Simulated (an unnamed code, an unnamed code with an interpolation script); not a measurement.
**Settings in Wannier-interpolated G0W0: CdS (Greenockite)**

Wanted: errors and cost of interpolated bands of CdS (Greenockite) under coarser or faulty settings.

Main program and level: unnamed code; maximally localised Wannier functions, LDA, plane waves, PAW; PAW set soft_1.

The database entry behind the starting cell differs from later determinations by our own check (about 0.35 % long), so it need not match the best structure at ambient conditions.

### 1. The structure

The structure is hexagonal, space group P6_3mc (No. 186). The conventional cell has a = 4.150 Å, b = 4.150 Å, c = 6.737 Å, α = 90.00°, β = 90.00°, γ = 120.00°. Cd has 4 S at 2.53 to 2.54 Å nearest. S has 4 Cd at 2.53 to 2.54 Å nearest. Farther neighbours and most contacts between anions are not listed.

Coordinates:

```cif
data_structure
_symmetry_space_group_name_H-M 'P 1'
_symmetry_Int_Tables_number 1
_cell_length_a 4.1500
_cell_length_b 4.1500
_cell_length_c 6.7370
_cell_angle_alpha 90.000
_cell_angle_beta 90.000
_cell_angle_gamma 120.000
_cell_volume 100.48
loop_
_atom_site_label
_atom_site_type_symbol
_atom_site_fract_x
_atom_site_fract_y
_atom_site_fract_z
_atom_site_occupancy
Cd1 Cd 0.33333 0.66667 0.00000 1
Cd2 Cd 0.66667 0.33333 0.50000 1
S3 S 0.33333 0.66667 0.37500 1
S4 S 0.66667 0.33333 0.87500 1
```

The cell and positions come from the Crystallography Open Database and are kept as given unless a step says otherwise.

### 2. Wannier model on 12×12×8

Localised functions give a small Hamiltonian that interpolates between mesh points at no cost.

The input, input.yaml:

```yaml
crystal:
  lattice:
    - [4.15, 0.0, 0.0]
    - [-2.075, 3.59400543, 0.0]
    - [0.0, 0.0, 6.737]
  atoms:
    - { symbol: Cd, position: [0.33333333, 0.66666667, 0.0] }
    - { symbol: Cd, position: [0.66666667, 0.33333333, 0.5] }
    - { symbol: S, position: [0.33333333, 0.66666667, 0.375] }
    - { symbol: S, position: [0.66666667, 0.33333333, 0.875] }
kpoints:
  mp_grid: { grid: [6, 6, 4] }
hamiltonian:
  xc: lda
  pseudopotentials: { kind: paw, paw: { folder: soft_1 }, xc_functional: pbe }
scf:
  occupations: { method: fixed }
  n_extra_bands: 53
output:
  wannier:
    kmesh: [12, 12, 8]
    projections: [{ species: Cd, l: s, shell: 5 }, { species: S, l: p, shell: 3 }]
    minimise: true
    write_hr: true
    seedname: w
    conv_tol: 1.0e-06
    max_iter: 20000
    stability_check: false
    disentanglement:
      window: [1.85, 13.3]
      frozen_window: [1.85, 8.96]
      conv_tol: 1.0e-08
```

Command:

```console
$ dft run input.yaml --threads 3 --pin off --max-ram 92160MiB --backend cuda --events-out ev --progress --plain --runs-dir out --devices 1 --max-vram 13GiB
```

Numbers of over 12 decimals in the logs are rounded to 6 here.

Output:

```text
scf.n_extra_bands = 53 over 26 filled bands (N_el = 52.0): the run solves 79 bands
GPUs: using 1 of 1 available (devices: 1).
Engine: dft, x86_64-unknown-linux-gnu
Pseudopotentials: kind: paw
Pseudopotential: Cd, paw, valence charge 20, recommended cutoff 420 eV (normal), soft_1/Cd.paw
Pseudopotential: S, paw, valence charge 6, recommended cutoff 420 eV (normal), soft_1/S.paw
Functional definition: SPW92
  exchange = slater_x
  correlation = pw_c
device memory: the entry about to start is reckoned to put 2.5 GiB on a device that reports 65.6 GiB free (of which the cap on the GPU budget leaves the run 13.0 GiB)
GPU FFT provider: cuFFT
GPU libraries: cuBLAS 13.8.2, cuFFT 12.4.0, cuSOLVER 12.3.4
Crystal: 4 atoms, lattice volume = 100.483 Å³
Basis set: ecut = 420 eV, 1973 PW (Γ)
Bands: 79, of which v1, the nominal top of the filled ones, is band 26 counted from 1 (25 counted from 0)
Symmetry: 12 space group operations
Space group: P63mc (ITA 186), of the structure as read, at distance tolerance 4.6e-5 Å
k-points: 21 of 144 (time reversal used)
Non-local potential: Cd, projectors of the file, l = 0: 3, l = 1: 2, l = 2: 2, l = 3: 1
Non-local potential: S, projectors of the file, l = 0: 2, l = 1: 2, l = 2: 1
PAW form: soft (Blöchl's): semilocal exchange-correlation on the pseudo side does not see the compensation charge
PAW frozen core: Cd, regenerated for the run's functional, and the local potential with it (the file was generated under x = pbe(κ = 0.804, μ = 0.219515), c = pbe(β = 0.066725))
PAW frozen core: S, regenerated for the run's functional, and the local potential with it (the file was generated under x = pbe(κ = 0.804, μ = 0.219515), c = pbe(β = 0.066725))
PAW one-centre angular grid: Cd, 590 points (default); XC on 64 Gauss nodes
PAW one-centre angular grid: S, 110 points (default); XC on 64 Gauss nodes
Initial density: superposition of atomic densities (chi_scale 0.1, normalization cell, long waves kept (reshape's long-wave potential 0.00 eV rms))
Initial wavefunctions: pseudopotential atomic-orbital guess
GPU buffer pool allocated for 43200 grid points (all kernels)
GPU transforms: local potential and band sums: pruned to the plane-wave sphere, on 27×27×45
Functional: x = slater, c = lda
SCF iter   1: F=—  HF=-17977.479132 eV  |F-HF|=—  |Δ(HF+E_count)|=         —  Δρ=2.30e-2  dr2=4.34e-1  ethr=3.10e-3  ⟨swp⟩=3.8  Hψ=5494  notcnv=0  defer=1060
preconditioner: auto → Resta (q_TF=auto, 2.445 Å⁻¹)  ε∞=1.7  [insulator: Δε(μ)=1.129 eV  Ē_g=26.200 eV  n_scr=22 (ndim 8)  ℏωp=22.2 eV  f_vac=0.075  ε∞_Penn≈1.7]
SCF iter   2: F=—  HF=-17977.362330 eV  |F-HF|=—  |Δ(HF+E_count)|=   1.17e-1  Δρ=1.06e-2  dr2=7.02e-2  ethr=8.35e-4  ⟨swp⟩=2.0  Hψ=1954  notcnv=0  defer=1070
[...]
E_kinetic    = 1092.389223
  E_local      = -8137.163109  (includes V_loc(G=0)·N_el)
  E_nonlocal   = 325.463968
  E_hartree    = 3689.075750
  E_xc         = -486.964900
  E_vxc        = -557.126820  (∫ρ·V_xc dr)
  E_paw        = -9079.601496  (= ΣΔE_a)
  E_vpaw       = -1136.549847  (= ΣTr[D̂ρ^β])
  E_aug_tail   = 0.000604  (compensation charges beyond the density's cutoff)
  E_ewald      = -5382.392223
  E_core_change = 1.839534  (= ΣΔE_core)
  E_smearing   = -0.000000  (= −TS)
  E_closure    = -0.000000  (closes the sum)
  Σ components = -17977.352649   (vs F -17977.352649, Δ=0.00e0)
--- Band table (eV; the first three rows and the last of 21) ---
  k-point 0: bands = [... 22 lower, 5.6756, 6.4021, 6.4491, 6.4491, 7.3595, 8.9886, 12.7148, 12.7148, ... 49 higher]
  k-point 1: bands = [... 22 lower, 5.7820, 5.7820, 6.3282, 6.3282, 8.3051, 9.0625, 12.5433, 12.7893, ... 49 higher]
  k-point 2: bands = [... 22 lower, 6.0479, 6.0479, 6.0479, 6.0479, 9.0509, 9.0509, 12.3996, 12.3996, ... 49 higher]
  k-point 20: bands = [... 22 lower, 4.0026, 4.0026, 5.3223, 5.3223, 10.6212, 10.6212, 12.3117, 12.3117, ... 49 higher]
Wannier search: line search 1 of at most 20000: gauge-dependent spread (as the search counts it) 1.3257391 Å², largest recent change 7.1e-2 Å² against conv_tol 1.0e-6 Å², 0 stops escaped
Wannier search: line search 100 of at most 20000: gauge-dependent spread (as the search counts it) 1.1425107 Å², largest recent change 4.2e-6 Å² against conv_tol 1.0e-6 Å², 0 stops escaped
Wannier search: line search 200 of at most 20000: gauge-dependent spread (as the search counts it) 1.1421702 Å², largest recent change 3.1e-6 Å² against conv_tol 1.0e-6 Å², 0 stops escaped
Wannier search: line search 300 of at most 20000: gauge-dependent spread (as the search counts it) 1.1418668 Å², largest recent change 3.4e-6 Å² against conv_tol 1.0e-6 Å², 0 stops escaped
Wannier search: line search 400 of at most 20000: gauge-dependent spread (as the search counts it) 1.1415998 Å², largest recent change 3.2e-6 Å² against conv_tol 1.0e-6 Å², 0 stops escaped
Wannier search: line search 500 of at most 20000: gauge-dependent spread (as the search counts it) 1.1413642 Å², largest recent change 2.0e-6 Å² against conv_tol 1.0e-6 Å², 0 stops escaped
Wannier search: line search 600 of at most 20000: gauge-dependent spread (as the search counts it) 1.1411538 Å², largest recent change 2.7e-6 Å² against conv_tol 1.0e-6 Å², 0 stops escaped
Wannier search: line search 700 of at most 20000: gauge-dependent spread (as the search counts it) 1.1409696 Å², largest recent change 2.4e-6 Å² against conv_tol 1.0e-6 Å², 0 stops escaped
Wannier search: line search 800 of at most 20000: gauge-dependent spread (as the search counts it) 1.1408102 Å², largest recent change 1.2e-6 Å² against conv_tol 1.0e-6 Å², 0 stops escaped
Wannier search: line search 900 of at most 20000: gauge-dependent spread (as the search counts it) 1.1406654 Å², largest recent change 2.3e-6 Å² against conv_tol 1.0e-6 Å², 0 stops escaped
Wannier search: line search 1000 of at most 20000: gauge-dependent spread (as the search counts it) 1.1405237 Å², largest recent change 1.5e-6 Å² against conv_tol 1.0e-6 Å², 0 stops escaped
Wannier search: line search 1100 of at most 20000: gauge-dependent spread (as the search counts it) 1.1404075 Å², largest recent change 1.2e-6 Å² against conv_tol 1.0e-6 Å², 0 stops escaped
[key lines of the parts left out:]
SCF converged after 8 iterations
Free energy (F): -17977.352649 eV
Fermi energy:    6.449091 eV
```

It took 38 s on 1 × NVIDIA H100 80GB HBM3 (shared by 6 runs) with 3 threads of AMD EPYC 7R13 (Zen 3), shared host; peak memory 2 GiB; 46 s of CPU time.

Numbers from this step:

```yaml
gauge_invariant_spread: 24.24 Å²
diagonal_spread: 0.1354 Å²
off_diagonal_spread: 1.005 Å²
total_spread: 25.38 Å²
least_projectability: 0.3938
localisation_steps: 1132
disentanglement_steps: 264
r_m_s_interpolation_error: 5.49e-4 eV
r_m_s_error_near_the_gap: 7.12e-4 eV
```

Near the gap the model misses directly solved bands by 0.7 meV r.m.s. and by 10 meV at most in the window tested. This tests the starting bands, not the corrections carried with them.

### 3. Wannier model on 6×6×4

Edit input.yaml of step 2 so:

```diff
@@ -20,3 +20,3 @@
   wannier:
-    kmesh: [12, 12, 8]
+    kmesh: [6, 6, 4]
     projections: [{ species: Cd, l: s, shell: 5 }, { species: S, l: p, shell: 3 }]
```

Output:

```text
[...]
GPUs: using 1 of 1 available (devices: 1).
[...]
GPU FFT provider: cuFFT
GPU libraries: cuBLAS 13.8.2, cuFFT 12.4.0, cuSOLVER 12.3.4
Crystal: 4 atoms, lattice volume = 100.483 Å³
Basis set: ecut = 420 eV, 1973 PW (Γ)
Bands: 79, of which v1, the nominal top of the filled ones, is band 26 counted from 1 (25 counted from 0)
Symmetry: 12 space group operations
[...]
k-points: 21 of 144 (time reversal used)
[...]
GPU buffer pool allocated for 43200 grid points (all kernels)
[...]
SCF iter   1: F=—  HF=-17977.479132 eV  |F-HF|=—  |Δ(HF+E_count)|=         —  Δρ=2.30e-2  dr2=4.34e-1  ethr=3.10e-3  ⟨swp⟩=3.8  Hψ=5494  notcnv=0  defer=1060
[...]
SCF iter   8: F=-17977.352649 eV  HF=-17977.352649 eV  |F-HF|=7.64e-11  |Δ(HF+E_count)|=   6.04e-9  Δρ=8.90e-7  dr2=7.06e-10  ethr=1.92e-10  ⟨swp⟩=12.0  Hψ=11599  notcnv=0
SCF 1 converged in 8 iterations: F = -17977.352649 eV  dr2 = 7.06e-10
[...]
NSCF: frozen V_eff on 21 k-points
[...]
NSCF: frozen V_eff on 24 k-points, pencils in batches of 32, up to order 316
[...]
SCF converged after 8 iterations
Free energy (F): -17977.352649 eV
[...]
Internal energy: -17977.352649 eV  (E = F + TS)
E sigma→0 (E₀):  -17977.352649 eV
Fermi energy:    6.449091 eV
[...]
--- Band table (eV; the first three rows and the last of 21) ---
  k-point 0: bands = [... 22 lower, 5.6756, 6.4021, 6.4491, 6.4491, 7.3595, 8.9886, 12.7148, 12.7148, ... 49 higher]
  k-point 1: bands = [... 22 lower, 5.7820, 5.7820, 6.3282, 6.3282, 8.3051, 9.0625, 12.5433, 12.7893, ... 49 higher]
  k-point 2: bands = [... 22 lower, 6.0479, 6.0479, 6.0479, 6.0479, 9.0509, 9.0509, 12.3996, 12.3996, ... 49 higher]
  k-point 20: bands = [... 22 lower, 4.0026, 4.0026, 5.3223, 5.3223, 10.6212, 10.6212, 12.3117, 12.3117, ... 49 higher]
[...]
WARN: <dir> 152 periodic images of 144 elements of H(R) lie 4.88e-4 to 1.95e-3 Å beyond their element's nearest image, near the 9.77e-4 Å window within which an element is shared among its images; whether they share it moves the interpolated H(k) by 1.6e-3 eV (Frobenius norm, root mean square over the Brillouin zone); at the model's own mesh points H(k) does not change
```

It took 9.5 s on 1 × NVIDIA H100 80GB HBM3 (shared by 6 runs) with 3 threads; peak memory 1 GiB.

This step gave:

```
gauge-invariant spread     : 22.44 Å²
diagonal spread            : 0.1220 Å²
off-diagonal spread        : 0.9308 Å²
total spread               : 23.49 Å²
least projectability       : 0.3938
localisation steps         : 289
disentanglement steps      : 109
r.m.s. interpolation error : 0.002601 eV
r.m.s. error near the gap  : 0.003238 eV
```

Near the gap the model misses directly solved bands by 3.2 meV r.m.s. and by 33 meV at most in the window tested. This tests the starting bands, not the corrections carried with them.

Frozen up to 2.51 eV; above it the model need not follow the bands. The electronic bands at the labelled points (eV, zero at the valence-band top; v1 is the highest filled band, c1 the lowest empty one):

| point | v4 | v3 | v2 | v1 | c1 | c2 |
| --- | --- | --- | --- | --- | --- | --- |
| Γ | -0.77 | -0.05 | 0.00 | 0.00 | 0.91 | 2.54 |
| halfway | -2.00 | -1.38 | -0.51 | -0.37 | 2.80 | 3.98 |
| M | -2.69 | -1.89 | -1.33 | -0.74 | 3.53 | 4.20 |
| halfway | -2.73 | -2.20 | -1.47 | -1.21 | 4.15 | 4.72 |
| K | -3.13 | -1.88 | -1.88 | -1.64 | 4.90 | 4.90 |
| halfway | -2.44 | -1.69 | -0.67 | -0.63 | 3.25 | 4.33 |
| Γ | -0.77 | -0.05 | 0.00 | 0.00 | 0.91 | 2.54 |
| halfway | -0.67 | -0.67 | -0.12 | -0.12 | 1.86 | 2.68 |
| A | -0.40 | -0.40 | -0.40 | -0.40 | 2.70 | 2.70 |
| halfway | -1.35 | -1.35 | -0.90 | -0.90 | 3.90 | 3.90 |
| L | -1.35 | -1.35 | -1.34 | -1.34 | 3.87 | 3.87 |
| halfway | -1.98 | -1.98 | -1.18 | -1.18 | 4.36 | 4.36 |
| H | -2.45 | -2.45 | -1.13 | -1.13 | 4.73 | 4.73 |
| halfway | -1.36 | -1.36 | -1.21 | -1.21 | 4.19 | 4.19 |
| A | -0.40 | -0.40 | -0.40 | -0.40 | 2.70 | 2.70 |
| jump to L | -1.35 | -1.35 | -1.34 | -1.34 | 3.87 | 3.87 |
| halfway | -2.17 | -1.73 | -1.13 | -0.93 | 3.59 | 4.11 |
| M | -2.69 | -1.89 | -1.33 | -0.74 | 3.53 | 4.20 |
| jump to H | -2.45 | -2.45 | -1.13 | -1.13 | 4.73 | 4.73 |
| halfway | -2.93 | -1.90 | -1.50 | -1.50 | 4.80 | 4.80 |
| K | -3.13 | -1.88 | -1.88 | -1.64 | 4.90 | 4.90 |

The same for Kohn-Sham, solved directly:

| point | v4 | v3 | v2 | v1 | c1 | c2 |
| --- | --- | --- | --- | --- | --- | --- |
| Γ | -0.77 | -0.05 | 0.00 | 0.00 | 0.91 | 2.54 |
| M | -2.69 | -1.89 | -1.33 | -0.74 | 3.49 | 3.66 |
| K | -3.13 | -1.88 | -1.88 | -1.64 | 4.42 | 4.90 |
| Γ | -0.77 | -0.05 | 0.00 | 0.00 | 0.91 | 2.54 |
| A | -0.40 | -0.40 | -0.40 | -0.40 | 2.60 | 2.60 |
| L | -1.35 | -1.35 | -1.34 | -1.34 | 3.23 | 3.23 |
| H | -2.45 | -2.45 | -1.13 | -1.13 | 4.17 | 4.17 |
| A | -0.40 | -0.40 | -0.40 | -0.40 | 2.60 | 2.60 |
| L | -1.35 | -1.35 | -1.34 | -1.34 | 3.23 | 3.23 |
| M | -2.69 | -1.89 | -1.33 | -0.74 | 3.49 | 3.66 |
| H | -2.45 | -2.45 | -1.13 | -1.13 | 4.17 | 4.17 |
| K | -3.13 | -1.88 | -1.88 | -1.64 | 4.42 | 4.90 |

The first set of electronic bands as a text plot (rows in eV, shown from -4.4 to 2.5 only):

```
    2.4 |   +                 +  +
    2.1 |  +               +
    1.8 |
    1.5 | +                 +   +
    1.2 |+                   + +
    0.9 |                     +
    0.6 |
    0.4 |
    0.1 |**                  ****
   -0.2 |****              *** * **
   -0.5 | *  **           *      *****                ***
   -0.8 |**  ******      ** *****   * *              **   ***
   -1.1 | ***  *        *  **        * **   ******* **   *** *
   -1.4 |       ****   *   **         ******       **    *  * *
   -1.7 |  *****   ****   **     *         **      *     **    **
   -2.0 |   *   *** ***  *                        *        ** * *
   -2.3 |    *     *   *          *          ** **        *  *
   -2.6 |     *  **     ***        ***         *      ***  ***
   -2.8 |    * **  *   * *        *                 **        *
   -3.1 |     *     *** *             *                        **
   -3.4 |      ****    *         *     *           *
   -3.7 |          ****                 *         *       ***   *
   -4.0 |    ***  ***  ****     *        *  ******       *   ***
   -4.3 |****   **         *****          **             ****
         Γ      M    K        Γ   A       L    H       A|L M|H  K
```

### 4. A faulty Wannier input

Edit input.yaml of step 3 so:

```diff
@@ -29,4 +29,4 @@
     disentanglement:
-      window: [1.85, 13.3]
-      frozen_window: [1.85, 8.96]
+      window: [1.85, 7.36]
+      frozen_window: [1.85, 7.16]
       conv_tol: 1.0e-08
```

Output:

```text
scf.n_extra_bands = 53 over 26 filled bands (N_el = 52.0): the run solves 79 bands
GPUs: using 1 of 1 available (devices: 1).
Engine: dft, x86_64-unknown-linux-gnu
Pseudopotentials: kind: paw
Pseudopotential: Cd, paw, valence charge 20, recommended cutoff 420 eV (normal), soft_1/Cd.paw
Pseudopotential: S, paw, valence charge 6, recommended cutoff 420 eV (normal), soft_1/S.paw
Functional definition: SPW92
  exchange = slater_x
  correlation = pw_c
device memory: the entry about to start is reckoned to put 2.5 GiB on a device that reports 61.8 GiB free (of which the cap on the GPU budget leaves the run 13.0 GiB)
GPU FFT provider: cuFFT
GPU libraries: cuBLAS 13.8.2, cuFFT 12.4.0, cuSOLVER 12.3.4
Crystal: 4 atoms, lattice volume = 100.483 Å³
Basis set: ecut = 420 eV, 1973 PW (Γ)
Bands: 79, of which v1, the nominal top of the filled ones, is band 26 counted from 1 (25 counted from 0)
Symmetry: 12 space group operations
Space group: P63mc (ITA 186), of the structure as read, at distance tolerance 4.6e-5 Å
k-points: 21 of 144 (time reversal used)
Non-local potential: Cd, projectors of the file, l = 0: 3, l = 1: 2, l = 2: 2, l = 3: 1
Non-local potential: S, projectors of the file, l = 0: 2, l = 1: 2, l = 2: 1
PAW form: soft (Blöchl's): semilocal exchange-correlation on the pseudo side does not see the compensation charge
PAW frozen core: Cd, regenerated for the run's functional, and the local potential with it (the file was generated under x = pbe(κ = 0.804, μ = 0.219515), c = pbe(β = 0.066725))
[...]
NSCF: frozen V_eff on 21 k-points
[...]
device memory: the entry about to start is reckoned to put 2.1 GiB on a device that reports 62.4 GiB free (of which the cap on the GPU budget leaves the run 13.0 GiB)
NSCF: frozen V_eff on 24 k-points, pencils in batches of 32, up to order 316
the Wannier pass solved 24 of the 144 points of its mesh, and has the states at the others by symmetry: states obtained by the crystal's operations at points that were solved too leave a residual of 3.67e-13 eV (read by the count's bands and the next), within 6.67e-6 eV
SCF converged after 8 iterations
Free energy (F): -17977.352649 eV
Harris-Foulkes:  -17977.352649 eV  (|F-HF|=7.64e-11)
Internal energy: -17977.352649 eV  (E = F + TS)
E sigma→0 (E₀):  -17977.352649 eV
Fermi energy:    6.449091 eV
--- Per-component energies (eV) ---
  E_band       = -1034.833434
  E_kinetic    = 1092.389223
  E_local      = -8137.163109  (includes V_loc(G=0)·N_el)
  E_nonlocal   = 325.463968
  E_hartree    = 3689.075750
  E_xc         = -486.964900
  E_vxc        = -557.126820  (∫ρ·V_xc dr)
  E_paw        = -9079.601496  (= ΣΔE_a)
  E_vpaw       = -1136.549847  (= ΣTr[D̂ρ^β])
  E_aug_tail   = 0.000604  (compensation charges beyond the density's cutoff)
  E_ewald      = -5382.392223
  E_core_change = 1.839534  (= ΣΔE_core)
  E_smearing   = -0.000000  (= −TS)
  E_closure    = -0.000000  (closes the sum)
  Σ components = -17977.352649   (vs F -17977.352649, Δ=0.00e0)
--- Band table (eV; the first three rows and the last of 21) ---
  k-point 0: bands = [... 22 lower, 5.6756, 6.4021, 6.4491, 6.4491, 7.3595, 8.9886, 12.7148, 12.7148, ... 49 higher]
  k-point 1: bands = [... 22 lower, 5.7820, 5.7820, 6.3282, 6.3282, 8.3051, 9.0625, 12.5433, 12.7893, ... 49 higher]
  k-point 2: bands = [... 22 lower, 6.0479, 6.0479, 6.0479, 6.0479, 9.0509, 9.0509, 12.3996, 12.3996, ... 49 higher]
  k-point 20: bands = [... 22 lower, 4.0026, 4.0026, 5.3223, 5.3223, 10.6212, 10.6212, 12.3117, 12.3117, ... 49 higher]
```

Wall time 5.4 s (1 × NVIDIA H100 80GB HBM3 (shared by 6 runs) with 3 threads); peak memory 1 GiB.

The self-consistent loop converged; the step after it was not made. The program's words: output.wannier: at mesh point 0 (counted from 0) output.wannier.disentanglement.window holds 7 states for 8 functions, beside 0 of inner shells that are left out. Raise the window's top, and output.wannier.disentanglement.top_band where it is typed. No Wannier file is written

The fault put into this input: an outer window with too few states.

(Continued in part 2 of 2.)

[Paths, hosts, dates, memory and timing lines, banners, echoed tables and standing remarks are left out of the program output.]

[Logs are printed without paths, hosts, clocks, repeated set-up lines and the standing remarks that a program may print on its own settings, such as how far it seeks lower states.]

[Runs of the session that timed out or met a known fault of the program may be left out.]

[Hosts, paths, dates, database ids (printed as entryN), source tags and the programs' standing remarks are cut or masked in the printed files.]
